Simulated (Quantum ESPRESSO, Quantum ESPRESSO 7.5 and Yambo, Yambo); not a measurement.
**BiSCl (1T monolayer (Janus)): G0W0 with and without spin-orbit coupling**

Wanted: the effect of spin-orbit coupling on the quasiparticle gap of BiSCl (1T monolayer (Janus)).

Main program and level: Quantum ESPRESSO 7.5 and Yambo 5.3.0; PBE and many-body steps on it, plane waves.

### Step 1. The structure

The cell holds 3 atoms: 1 Bi, 1 S and 1 Cl. Its edges and angles: a = 4.067 Å, b = 4.067 Å, c = 15.000 Å, α = 90.0°, β = 90.0°, γ = 120.0°. Vacuum lies along c.

Structure file:

```cif
data_structure
_symmetry_space_group_name_H-M 'P 1'
_symmetry_Int_Tables_number 1
_cell_length_a 4.0667
_cell_length_b 4.0667
_cell_length_c 15.0000
_cell_angle_alpha 90.000
_cell_angle_beta 90.000
_cell_angle_gamma 120.000
_cell_volume 214.83
loop_
_atom_site_label
_atom_site_type_symbol
_atom_site_fract_x
_atom_site_fract_y
_atom_site_fract_z
_atom_site_occupancy
Bi1 Bi 0.00000 0.00000 0.50750 1
S2 S 0.33333 0.66667 0.60259 1
Cl3 Cl 0.66667 0.33333 0.38990 1
```

The structure was relaxed with PBE. The runs that relaxed it are not among those shown. Spin-orbit coupling is left out unless a step names it.

### Step 2. Empty states on the mesh, 6×6×1 mesh, 134 bands

This step: Quantum ESPRESSO 7.5; DFT, PBE, plane waves, norm-conserving pseudopotentials.

The sums over transitions need many empty states on a uniform mesh; this step solves for them.

File pw.in:

```
&control
  calculation = 'nscf'
  prefix = 'x'
  outdir = 'o'
  pseudo_dir = 'pseudo'
/
&system
  ibrav = 0
  nat = 3
  ntyp = 3
  ecutwfc = 76.0
  nbnd = 134
  force_symmorphic = .true.
/
&electrons
  conv_thr = 1e-9
  electron_maxstep = 80
  diago_full_acc = .true.
  diago_thr_init = 5e-6
/
ATOMIC_SPECIES
  Bi 208.98 Bi.upf
  S 32.06 S.upf
  Cl 35.45 Cl.upf
CELL_PARAMETERS angstrom
  4.0666786881 -0.0000000000 0.0000000000
  -2.0333393440 3.5218470529 0.0000000000
  0.0000000000 0.0000000000 15.0000000000
ATOMIC_POSITIONS crystal
  Bi 0.0000000000 0.0000000000 0.5075045682
  S 0.3333333333 0.6666666667 0.6025945724
  Cl 0.6666666667 0.3333333333 0.3899008594
K_POINTS automatic
  6 6 1 0 0 0
```

Started as:

```bash
> OMP_NUM_THREADS=1 mpirun -n 4 pw.x -nk 4 -in pw.in > pw.out
```

What it wrote:

```text
Program PWSCF v.7.5 starts

     This program is part of the open-source Quantum ESPRESSO suite
     for quantum simulation of materials; please cite
         "P. Giannozzi et al., J. Phys.:Condens. Matter 21 395502 (2009);
         "P. Giannozzi et al., J. Phys.:Condens. Matter 29 465901 (2017);
         "P. Giannozzi et al., J. Chem. Phys. 152 154105 (2020);
     in publications or presentations arising from this work. More details at

     Atomic positions and unit cell read from directory:
     o/x.save/

     Message from routine setup:
[...]
22.9790  23.3992  23.5201  23.7740  24.0659  24.3086  24.3998  24.8243
     [... 5 further rows ...]
    34.4234  34.4893  34.6862  35.0826  35.3434  35.5435  36.1112  36.3743
    36.6542  37.0115  37.0524  37.3782  37.8561  37.8849

          k = 0.0000-0.5774 0.0000 ( 16200 PWs)   bands (ev):

     [... further k-points ...]

     highest occupied, lowest unoccupied level (ev):    -1.9409   -0.1102

     XML data file, pseudopotentials, collected wavefunctions

=------------------------------------------------------------------------------=
   JOB DONE.
=------------------------------------------------------------------------------=
```

The job ended after 30 s (4 MPI ranks of Intel Xeon 6975P-C (Granite Rapids), shared host; peak memory 1.1 GiB; 2 min of CPU time).

Numbers from this step:

* gap: 1.831 eV
* k of the valence top: 0, 0.1667, 0
* k of the conduction bottom: 0, 0, 0
* least direct gap: 2.094 eV
* k points computed: 7
* lowest point of the top converged band, above the valence top: 38.47 eV

On this mesh the gap is 1.831 eV.

The density comes from a self-consistent run that is not shown.

### Step 3. Conversion and set-up

This step: Yambo 5.3.0; conversion and set-up on PBE, plane waves, norm-conserving pseudopotentials.

The states are converted to the many-body program's format and the q mesh is built.

Started as:

```bash
> (cd o/x.save; p2y > p2y.log; mv SAVE ../..); yambo > setup.log
```

What it wrote:

```text
 Yambo, version 5.3.0

 [02] CORE Variables Setup
 =========================

  [02.01] Unit cells
  ==================

  Cell kind             :  HCP
  Atoms in the cell     :  Bi  S  Cl
  number of Bi atoms    :  1
  number of S  atoms    :  1
  number of Cl atoms    :  1

  List of atomic masses
  Mass of Bi    :  208.9800
  Mass of S     :  32.06000
  Mass of Cl    :  35.45000

  List of atomic coordinates    : [cc]
  Bi1       :   0.00000   0.00000  14.38567  order 1
  S1       : -0.32125E-09   4.4369       17.081      order 2
[...]
BZ  Q-points                                      :   36

 K/Q-points units:
 rlu = crystal or reduced units; cc = cartesian coordinates; iku = interal k-units

 Q [1]          [rlu]:  0.000000  0.000000  0.000000
 Q [2]          [rlu]:  0.93832E-17  0.16667       0.0000
 Q [3]          [rlu]:  0.18766E-16  0.33333       0.0000
 Q [4]          [rlu]: -0.28150E-16 -0.50000       0.0000
 Q [5]          [rlu]:  0.166667  0.166667  0.000000
 Q [6]          [rlu]:  0.166667  0.333333  0.000000
 Q [7]          [rlu]:  0.333333  0.333333  0.000000

  [03.01] X indexes
  =================

   [03.01.01] Sigma indexes
   ========================

 [06] Game Over & Game summary
```

### Step 4. Scalar-relativistic

G0W0 replaces the xc potential by the self-energy, built once from these orbitals. Only a window of levels is corrected, while the sums run over the empty bands that the input names.

This step: G0W0 on PBE, plane waves, norm-conserving pseudopotentials.

File gw1.in:

```
HF_and_locXC
gw0
dyson
ppa
em1d
rim_cut
rim_w
RandQpts= 3000000
RandGvec= 100 RL
CUTGeo= "slab z"
RandGvecW= 9 RL
EXXRLvcs= 76 Ry
VXCRLvcs= 304 Ry
Chimod= "HARTREE"
% BndsRnXp
 1 | 134 |
%
NGsBlkXp= 8 Ry
% LongDrXp
 1 | 1 | 0 |
%
% GbndRnge
 1 | 134 |
%
DysSolver= "n"
ExtendOut
PPAPntXp= 27.21138 eV
% QPkrange
 2 | 2 | 17 | 20 |
 1 | 1 | 17 | 20 |
%
```

Started as:

```bash
> OMP_NUM_THREADS=1 mpirun -n 4 yambo -F gw1.in -J gw1 -C gw1 > gw1.log
```

What it wrote:

```text
 Yambo, version 5.3.0

 [02] CORE Variables Setup
 =========================

  [... cell, symmetries and grids as in the set-up ...]

  [02.05] Energies & Occupations
  ==============================

  [X] === General ===
  [X] Electronic Temperature                        :  0.000000  0.000000 [eV K]
  [X] Bosonic    Temperature                        :  0.000000  0.000000 [eV K]
  [X] Finite Temperature mode                       : no
  [X] El. density                                   :  0.16757E+24 [cm-3]
  [X] Fermi Level                                   : -1.940938 [eV]

  [X] === Gaps and Widths ===
  [X] Conduction Band Min                           :  1.830716 [eV]
  [X] Valence Band Max                              :  0.000000 [eV]
  [X] Filled Bands                                  :  18
  [X] Empty Bands                                   :   19  134
  [X] Direct Gap                                    :  2.094106 [eV]
  [X] Direct Gap localized at k                     :  1
  [X] Indirect Gap                                  :  1.830716 [eV]
  [X] Indirect Gap between kpts                     :  2  1
  [X] Last valence band width                       :  0.666912 [eV]
  [X] 1st conduction band width                     :  2.079830 [eV]

 [03] Transferred momenta grid and indexing
 ==========================================

 IBZ Q-points                                      :   7
 BZ  Q-points                                      :   36

 K/Q-points units:
 rlu = crystal or reduced units; cc = cartesian coordinates; iku = interal k-units

 Q [1]          [rlu]:  0.000000  0.000000  0.000000
 Q [2]          [rlu]:  0.93832E-17  0.16667       0.0000
 Q [3]          [rlu]:  0.18766E-16  0.33333       0.0000
 Q [4]          [rlu]: -0.28150E-16 -0.50000       0.0000
 Q [5]          [rlu]:  0.166667  0.166667  0.000000
 Q [6]          [rlu]:  0.166667  0.333333  0.000000
 Q [7]          [rlu]:  0.333333  0.333333  0.000000

 [04] Coloumb potential Random Integration (RIM)
 ===============================================

 Performing RIM of v_slab

  [04.01] RIM initialization
  ==========================

  * Diagonal components only detected *

  8 x (sBL volume)        :  0.038021 [a.u.]
  sBZ random points       :  3000000
  Points outside the sBZ  :  24001124
  RL volume               :  0.171097 [a.u.]
  Integrated volume       :  0.171089 [a.u.]

  [04.02] RIM integrals
  =====================

  Gamma point sphere radius             :  0.036946 [a.u.]
  Points outside the sphere             :  2398760
  [Int_sBZ(q=0) 1/q^2]*(Vol_sBZ)^(-1/3) =:  7.452691
                                 should be <:  7.795600

  Summary of Coulomb integrals for non-metallic bands |Q|[au] RIM/Bare

  Q [1] 0.100000E-4 0.956013 * Q [2] 0.157347 0.981179
  Q [5] 0.272533 1.019390 * Q [3] 0.314695 1.020195
  Q [6] 0.416302 1.016515 * Q [4] 0.472042 1.014282
  Q [7] 0.545067 1.010991
  Non-periodic chartesian directions : none
  Optical renormalization            :  28.34589 [au]
  Polarizability dimension           : length

 [05] Coloumb potential CutOffslab
 =================================

 Cut directionsZ
 Slab Cutoff:Z
 Symmetry test passed : yes

 [06] Dipoles
 ============

  [06.01] Setup: observables and procedures
  =========================================

  [WARNING] [x,Vnl] slows the Dipoles computation. To neglect it rename the ns.kb_pp file

 [07] Dynamic Dielectric Matrix (PPA)
 ====================================

 [WR./gw1//ndb.pp]---------------------------------------------------------------
  Brillouin Zone Q/K grids (IBZ/BZ)                :    7   36    7   36
  RL vectors                                       :  19379 [WF]
  Coulomb cutoff potential                         : slab z
  Electronic Temperature                           :  0.000000 [K]
  Bosonic    Temperature                           :  0.000000 [K]
  PPA    diel. fun.  energies                      : Perdew, Burke & Ernzerhof(X)+Perdew, Burke & Ernzerhof(C)
[...]
X Time ordering                                  : R
  X Hxc Kernel                                     : HARTREE
  X Drude frequency                                :  0.000000  0.000000
  X poles                                          :  100.0000 [o/o]
  RL vectors in the sum                            :  19379
  [r,Vnl] included                                 : yes
  Field direction                                  :  0.707107E-5  0.707107E-5   0.00000
  BZ energy Double Grid                            : no
  BZ energy DbGd points                            : 0
  BZ Q point size factor                           : -1.000000
  X Optical Averaged directions                    : none

 [08] Local Exchange-Correlation + Non-Local Fock
 ================================================

 [VXC] Plane waves :  129805
 [EXS] Plane waves :  16279

 QP @ state[ 1 ] K range:  1  2
 QP @ state[ 1 ] b range:  17  20

 [xc] Functional : Perdew, Burke & Ernzerhof(X)+Perdew, Burke & Ernzerhof(C)
 [xc] LIBXC used to calculate xc functional
  PP Number of Atomic Species                      :  3
  NLCC RL compoments                               :  129805
  PP Number of Atomic Species                      :  3
  NLCC RL compoments                               :  129805

 [xc] E_xc :  -22.12456 [Ha]
      E_xc :  -44.24912 [Ry]

  Local XC kind (lXC) : Perdew, Burke & Ernzerhof(X)+Perdew, Burke & Ernzerhof(C)
  Non-Local XC kind (nlXC) : Hartree-Fock

  Corrections @ K [1] :  [eV]
 <17|nlXC|17> = -15.93216  0.43341E-17 <17|lXC|17> = -13.13947  0.000000
 <18|nlXC|18> = -14.83269  0.11342E-16 <18|lXC|18> = -12.36506  0.000000
 <19|nlXC|19> = -7.470548  0.39644E-18 <19|lXC|19> = -10.91569  0.000000
 <20|nlXC|20> = -8.387569  0.60082E-17 <20|lXC|20> = -12.23710  0.75527E-15

  Corrections @ K [2] :  [eV]
 <17|nlXC|17> = -16.41266  0.88511E-18 <17|lXC|17> = -13.34681  0.000000
 <18|nlXC|18> = -15.57205 -0.19686E-16 <18|lXC|18> = -13.21554 -0.37763E-15
 <19|nlXC|19> = -7.840013 -0.10578E-17 <19|lXC|19> = -11.43676 -0.75527E-15
 <20|nlXC|20> = -8.111754  0.54525E-19 <20|lXC|20> = -11.91445  0.23602E-16

 [09] Dyson equation: Newton solver
 ==================================

  [09.01] RIM-W interpolation
  ===========================

  [WARNING] RIM-W works only for 2D semiconductors with slab cutoff
  Found compatible q grid: 2D
  q_min[ 1 ]:  0.16667      0.29923E-11   0.0000     [rlu]
   0.166667  0.083333  0.000000 [iku]
  q_min[ 2 ]:  0.93832E-17  0.16667       0.0000     [rlu]
   0.93832E-17  0.16667       0.0000     [iku]
  G-vectors :   9
  G-vectors loaded:   61
  Number of interpolated frequencies:  2

  Evaluating coefficients q = 0
  Evaluating coefficients q = 0

  [09.02] RIM-W integrals
  =======================

  8 x (sBL volume)        :  0.038021 [a.u.]
  sBZ random points       :  3000000
  Points outside the sBZ  :  24001124
  RL volume               :  0.171097 [a.u.]
  Integrated volume       :  0.171089 [a.u.]

  [09.03] RIM integrals
  =====================

  Comparison between head Wc = W - v averages: < Wc > [au] RIM-W/RIM

   < -Wc [Q = 1] > 0.251757E-1 0.228828E-4 * < -Wc [Q = 2] > 0.004944 0.004789
   < -Wc [Q = 3] > 0.968433E-3 0.952397E-3 * < -Wc [Q = 4] > 0.335968E-3 0.332856E-3
   < -Wc [Q = 5] > 0.001393 0.001365 * < -Wc [Q = 6] > 0.467957E-3 0.462801E-3
   < -Wc [Q = 7] > 0.222415E-3 0.220553E-3

  Comparison between head Wc = W - v averages: < Wc > [au] RIM-W/RIM

   < -Wc [G = 1,G`=0] > 0.251757E-1 0.228828E-4 * < -Wc [G = 2,G`=0] >-0.001564 0.000000
   < -Wc [G = 3,G`=0] >-0.001564 0.000000 * < -Wc [G = 4,G`=0] > 0.228891E-5  0.00000
   < -Wc [G = 5,G`=0] > 0.225757E-5  0.00000 * < -Wc [G = 6,G`=0] > 0.109010E-3  0.00000
   < -Wc [G = 7,G`=0] > 0.109047E-3  0.00000 * < -Wc [G = 8,G`=0] >-0.183478E-4  0.00000
   < -Wc [G = 9,G`=0] >-0.183499E-4  0.00000

 [10] G0W0 (W PPA)
 =================

 [  GW  ] Bands range     :    1  134
 [GW/PPA] G damping       :  0.100000 [eV]

 QP @ state[ 1 ] K range:  1  2
 QP @ state[ 1 ] b range:  17  20

  Sc/G bands                                       :    1  134
  Sc/G damping                                     :  0.100000 ev
  Sc bands terminator                              : no
  Sx RL components                                 :  16279

  QP @ state[ 1 ] K range                          :  1  2
  QP @ state[ 1 ] b range                          :  17  20
  GF energies kind                                 : Perdew, Burke & Ernzerhof(X)+Perdew, Burke & Ernzerhof(C)
  GF WF`s kind                                     : Perdew, Burke & Ernzerhof(X)+Perdew, Burke & Ernzerhof(C)
  Xs energies kind                                 : Perdew, Burke & Ernzerhof(X)+Perdew, Burke & Ernzerhof(C)
  Xs WF`s kind                                     : Perdew, Burke & Ernzerhof(X)+Perdew, Burke & Ernzerhof(C)

 [14] Game Over & Game summary
```

This step gave:

| Item | Value |
| --- | --- |
| G0W0 gap on the points computed | 3.224 eV |
| starting gap on the mesh | 1.831 eV |
| k of the valence top | 0, 0.1667, 0 |
| k of the conduction bottom | 0, 0, 0 |
| least direct G0W0 gap on the computed points | 3.546 eV |
| Z at the valence top | 0.7626 |
| Z at the conduction bottom | 0.7990 |

The gap on the mesh goes from 1.83 eV to 3.22 eV, a correction of +1.39 eV.

### Step 5. Empty states on the mesh, 6×6×1 mesh, 268 bands

This step: Quantum ESPRESSO 7.5; DFT, PBE with spin-orbit coupling, plane waves, norm-conserving pseudopotentials.

pw.in, as its differences from that of step 2:

```diff
@@ -11,4 +11,6 @@
   ecutwfc = 76.0
-  nbnd = 134
+  nbnd = 268
   force_symmorphic = .true.
+  noncolin = .true.
+  lspinorb = .true.
 /
```

Started as:

```bash
> OMP_NUM_THREADS=1 mpirun -n 4 pw.x -nk 4 -in pw.in > pw.out
```

What it wrote:

```text
[banner, memory and clock lines left out]
Program PWSCF v.7.5 starts

     Atomic positions and unit cell read from directory:
     o/x.save/

     Message from routine setup:
     using ibrav=0 with symmetry is DISCOURAGED, use correct ibrav instead

     G-vector sticks info

     bravais-lattice index     =            0
     lattice parameter (alat)  =       7.6849  a.u.
     unit-cell volume          =    1449.7670 (a.u.)^3
     number of atoms/cell      =            3
     number of atomic types    =            3
     number of electrons       =        36.00
[...]
38.0412  38.0412  38.4054  38.4430

          k = 0.0000 0.3849 0.0000 ( 16194 PWs)   bands (ev):

  -154.0555-154.0555-110.6447-110.6447 -86.0165 -86.0165 -86.0096 -86.0096
[...]
12.0227  12.0421  12.5965  12.6277  13.1247  13.1280  13.5678  13.5768
     [... 22 further rows ...]
    36.5902  36.6016  36.9945  36.9946  37.0359  37.0424  37.3375  37.3504
    37.8145  37.8155  37.8555  37.8745

          k = 0.0000-0.5774 0.0000 ( 16200 PWs)   bands (ev):

     [... further k-points ...]

     highest occupied, lowest unoccupied level (ev):    -1.9683   -0.6692

     XML data file, pseudopotentials, collected wavefunctions
```

The job ended after 2.6 min (4 MPI ranks; peak memory 3.3 GiB; 10 min of CPU time).

This step gave:

```
gap                                                           : 1.299 eV
k of the valence top                                          : 0, 0.1667, 0
k of the conduction bottom                                    : 0, 0, 0
least direct gap                                              : 1.575 eV
k points computed                                             : 7
lowest point of the top converged band, above the valence top : 38.33 eV
```

On this mesh the gap is 1.299 eV.

The density comes from a self-consistent run that is not shown, made with spin-orbit coupling and fully relativistic files.

(Part 1 of 2 ends here.)

[Paths, hosts, dates, memory and timing lines, banners, echoed tables and standing remarks are left out of the program output.]

[Logs are printed without paths, hosts, clocks, repeated set-up lines and the standing remarks that a program may print on its own settings, such as how far it seeks lower states.]

[Runs of the session that timed out or met a known fault of the program may be left out.]

[Hosts, paths, dates, database ids (printed as entryN), source tags and the programs' standing remarks are cut or masked in the printed files.]
